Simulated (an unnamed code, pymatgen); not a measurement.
# What cell gives these lines?

Radiation: Mo Kα (mean) X-rays, λ = 0.71073 Å. One phase. It contains As, Ni and Fe. Its calculated density is 8.13 g/cm³.

Calculated pattern (pymatgen): kinematic powder X-ray diffraction, neutral independent atoms without anomalous dispersion, Lorentz-polarisation factor of an unpolarised beam without monochromator, isotropic B of 0.94 Å² (As), 0.94 Å² (Ni) and 1 Å² (Fe). In this Laue class inequivalent planes fall at the same angle; a line is named by one strong member, which may differ between radiations. Listed are lines of intensity 1 or more between 2° and 45°.

| 2θ (°) | d (Å) | I |
| --- | --- | --- |
| 13.327 | 3.0625 | 9.7 |
| 15.651 | 2.6100 | 100.0 |
| 21.175 | 1.9341 | 92.2 |
| 23.189 | 1.7682 | 66.2 |
| 28.099 | 1.4639 | 16.5 |
| 28.146 | 1.4615 | 15.9 |
| 28.523 | 1.4425 | 1.1 |
| 31.603 | 1.3050 | 22.5 |
| 33.107 | 1.2473 | 5.9 |
| 36.741 | 1.1276 | 12.0 |
| 36.778 | 1.1265 | 5.8 |
| 39.564 | 1.0500 | 17.4 |
| 40.743 | 1.0208 | 7.5 |
| 40.812 | 1.0192 | 14.4 |
| 43.931 | 0.9501 | 5.2 |
| 43.995 | 0.9487 | 2.6 |

Find the lattice, the cell and the symmetry.

A cell with hexagonal axes accounts for every line: 1/d² = 4(h² + hk + k²)/(3a²) + l²/c². Least squares over the listed lines gives 4/(3a²) = 0.106620 and 1/c² = 0.040175 Å⁻².

```
2θ (°)  1/d² obs  hkl  1/d² calc
13.327   0.10662  100    0.10662
15.651   0.14680  101    0.14680
21.175   0.26733  102    0.26732
23.189   0.31987  110    0.31986
28.099   0.46667  201    0.46666
28.146   0.46820  103    0.46819
28.523   0.48056  112    0.48056
31.603   0.58717  202    0.58718
33.107   0.64279  004    0.64280
36.741   0.78653  211    0.78652
36.778   0.78806  203    0.78805
39.564   0.90703  212    0.90704
40.743   0.95956  300    0.95958
40.812   0.96268  114    0.96266
43.931   1.10791  213    1.10792
43.995   1.11098  015    1.11099
```

Cell: a = 3.5363 Å, c = 4.9891 Å; volume 54.0 Å³.

In the true structure no condition holds for general hkl: the lattice is primitive. The space group sets no further condition on zones or rows. Absences alone leave P3, P-3, P312, P321, P3m1, P31m, P-31m, P-3m1, P6, P-6, P6/m, P622, P6mm, P-6m2, P-62m and P6/mmm; intensities must choose among them. The listed lines don't settle it: they also obey conditions that the true group lacks (for one, hhl: l=2n), since the lines that break them are weak, overlapped or out of range. Groups such as P31c, P-31c, P6_3mc, P-62c, P6_3/mmc, P6_3, P6_3/m and P6_322, each with conditions of its own, can't be excluded from this list.

The cell's mass is ρV/1.6605 = 264 u, which 1 × FeNiAs2 (264.38 u each) matches.

The pattern was computed from this structure, FeNiAs₂, P-3m1 (no. 164):

```csv
site,atom,x,y,z
2d,As,2/3,1/3,0.7407
1a,Ni,0,0,0
1b,Fe,0,0,1/2
```

A made-up structure: cell and coordinates come from a PBEsol relaxation of a made-up starting structure.

What the underlying runs cost (FeNiAs2), all on 4 threads of Arm Neoverse V1, shared host:

| program | run | level | atoms | k-mesh | cutoff | wall time |
| --- | --- | --- | --- | --- | --- | --- |
| pymatgen | X-ray powder pattern | – | – | – | – | 1.8 s |
| unnamed code | cell relaxation | PBEsol, spin-polarised | 4 | 8×8×6 | 420 eV | 44 s |

[Logs are printed without paths, hosts, clocks, repeated set-up lines and the standing remarks that a program may print on its own settings, such as how far it seeks lower states.]

[A formula made up here can match a known compound.]
